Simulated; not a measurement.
System: GeSe (puckered layers in the stacking of the orthorhombic crystal).

The cell holds 8 atoms: 4 Ge and 4 Se. Its edges and angles: a = 4.333 Å, b = 3.921 Å, c = 39.400 Å, α = 90.0°, β = 90.0°, γ = 90.0°. Regions: layer 1, 4 atoms (2 Ge and 2 Se); layer 2, 4 atoms (2 Ge and 2 Se). Vacuum lies along c.

```xyz
8
Lattice="4.3329 0.0000 0.0000 0.0000 3.9208 0.0000 0.0000 0.0000 39.4000" Properties=species:S:1:pos:R:3
Ge    0.4270    0.9802   15.6493
Ge    2.6085    2.9406   18.2501
Se    2.1744    2.9406   15.7167
Se    4.3473    0.9802   18.1507
Ge    3.9059    2.9406   23.7507
Ge    1.7244    0.9802   21.1499
Se    2.1585    0.9802   23.6833
Se   -0.0144    2.9406   21.2493
```

The structure was relaxed with PBE-D3(BJ). At the settings of the band run the largest force is still 0.05 eV/Å. The runs that relaxed it are not among those shown. PAW set soft_2, made with PBE.

Gaps computed with an electronic-structure code without a self-energy: PBE 1.03 eV and PBE+SOC 1.01 eV.

Q: Estimate the G0W0@PBE gap with 6×6×1 mesh, 1297 empty bands, screening to 90 eV, default PAW files.

About 1.71 eV: on its mesh the run moves the gap from 1.22 eV by +0.49 eV. Bands and cutoff are finite, so the gap is not at the basis limit. The miss can reach some tenths of an eV and take either sign; the mesh is an error of its own. The mesh in the plane is coarse for a sheet; gap and any exciton binding can still move on denser ones. The many-body steps are scalar-relativistic: spin-orbit coupling is not in them.

Run times and hardware (GeSe, 8 atoms, cutoff 420 eV), all on 1 × NVIDIA H100 80GB HBM3 (shared by up to 6 runs) with 3 threads of AMD EPYC 7R13 (Zen 3), shared host:

| run | level | k-mesh | empty bands | screening cutoff | frequencies | wall time |
| --- | --- | --- | --- | --- | --- | --- |
| SCF and bands | PBE | 4×6×1 | – | – | – | 14 s |
| G0W0 | PBE | 6×6×1 | 1297 | 90 eV | contour deformation | 6.8 min |
| SCF and bands | PBE, spin-orbit | 4×6×1 | – | – | – | 17 s |

[Paths, hosts, dates, memory and timing lines, banners, echoed tables and standing remarks are left out of the program output.]

[Logs are printed without paths, hosts, clocks, repeated set-up lines and the standing remarks that a program may print on its own settings, such as how far it seeks lower states.]

[Runs of the session that timed out or met a known fault of the program may be left out.]

[Cells called generated may have been cut or substituted from an entry of the Crystallography Open Database or the Materials Project.]

[Hosts, paths, dates, database ids (printed as entryN), source tags and the programs' standing remarks are cut or masked in the printed files.]
